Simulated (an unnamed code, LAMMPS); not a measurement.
# Settings and their price: liquid Fe75P25 (at. %) at 1800 K (64 atoms)

Density of this cell: 5.26 g/cm³. The cell holds 64 atoms: 48 Fe and 16 P. Its edges and angles: a = 10.008 Å, b = 10.008 Å, c = 10.008 Å, α = 90.0°, β = 90.0°, γ = 90.0°. 64 atoms (48 Fe, 16 P) placed at random at 5.67 g/cm³, melted at 2200 K for 10 ps at fixed volume with the EAM Fe-P potential (Ackland et al., J. Phys.: Condens. Matter 16, S2629 (2004)). Snapshot at the end of a hold of 10 ps at 1800 K and zero pressure.

Geometry: as built.

Reference run: Kohn-Sham DFT, PBE, PAW (set soft_2), plane waves (unnamed code), cutoff 420 eV, k-mesh 2×2×2, methfessel-paxton smearing of 0.15 eV, spin polarised, started with 48 parallel moments, ending at 115.3 μB in the cell.

```
r.m.s. force component                           : 0.7656 eV/Å
pressure                                         : -9.982 GPa
spacing of highest filled and lowest empty level : 0.0051 eV
SCF cycles                                       : 41
time                                             : 8.1 min on 8 threads of Arm Neoverse V2, shared host
```

Q: Estimate how much each variant changes the results, and its time and memory.
- functional LDA
- Γ point alone
- support functions low

Each row is set against the plane-wave reference (Kohn-Sham DFT, PBE, PAW (set soft_2), plane waves; r.m.s. force component 0.766 eV/Å). Energies are set beside the reference only for runs with its functional, potentials and electron count. Times are for 8 threads of Arm Neoverse V2, shared host. The reference's time includes the DOS and grids, which some other runs skip.

```tsv
run	Δ force, r.m.s. (meV/Å)	share of r.m.s. force (%)	Δ energy (meV/atom)	Δ pressure (GPa)	cycles	time	host memory (GiB)	moment (μB)
reference	-	-	-	-	41	8.1 min	11	115.3
functional LDA	247	32.3	-	-10.7	46	8.2 min	11	109.9
Γ point alone	83.9	11.0	7.98	-0.205	43	60 s	3.0	114.1
support functions low	1.12	0.146	-2.94	0.0138	40	7.4 min	3.2	115.4
```

The change to functional LDA moves the forces by 247 meV/Å r.m.s. (32 %). Among numerical settings the force difference runs from 1.1 meV/Å (support functions low) to 84 meV/Å (Γ point alone). Differences between support functions and plane waves include what basis error the plane-wave run still has. In the spin-polarised runs the search for a state of lower energy was switched off. The run was spin polarised, started with 48 parallel moments, ending at 115.3 μB in the cell; that starting order needn't be the real material's, and it bears on forces, charges and levels.

[Logs are printed without paths, hosts, clocks, repeated set-up lines and the standing remarks that a program may print on its own settings, such as how far it seeks lower states.]

[Hosts, paths, dates, database ids (printed as entryN), source tags and the programs' standing remarks are cut or masked in the printed files.]
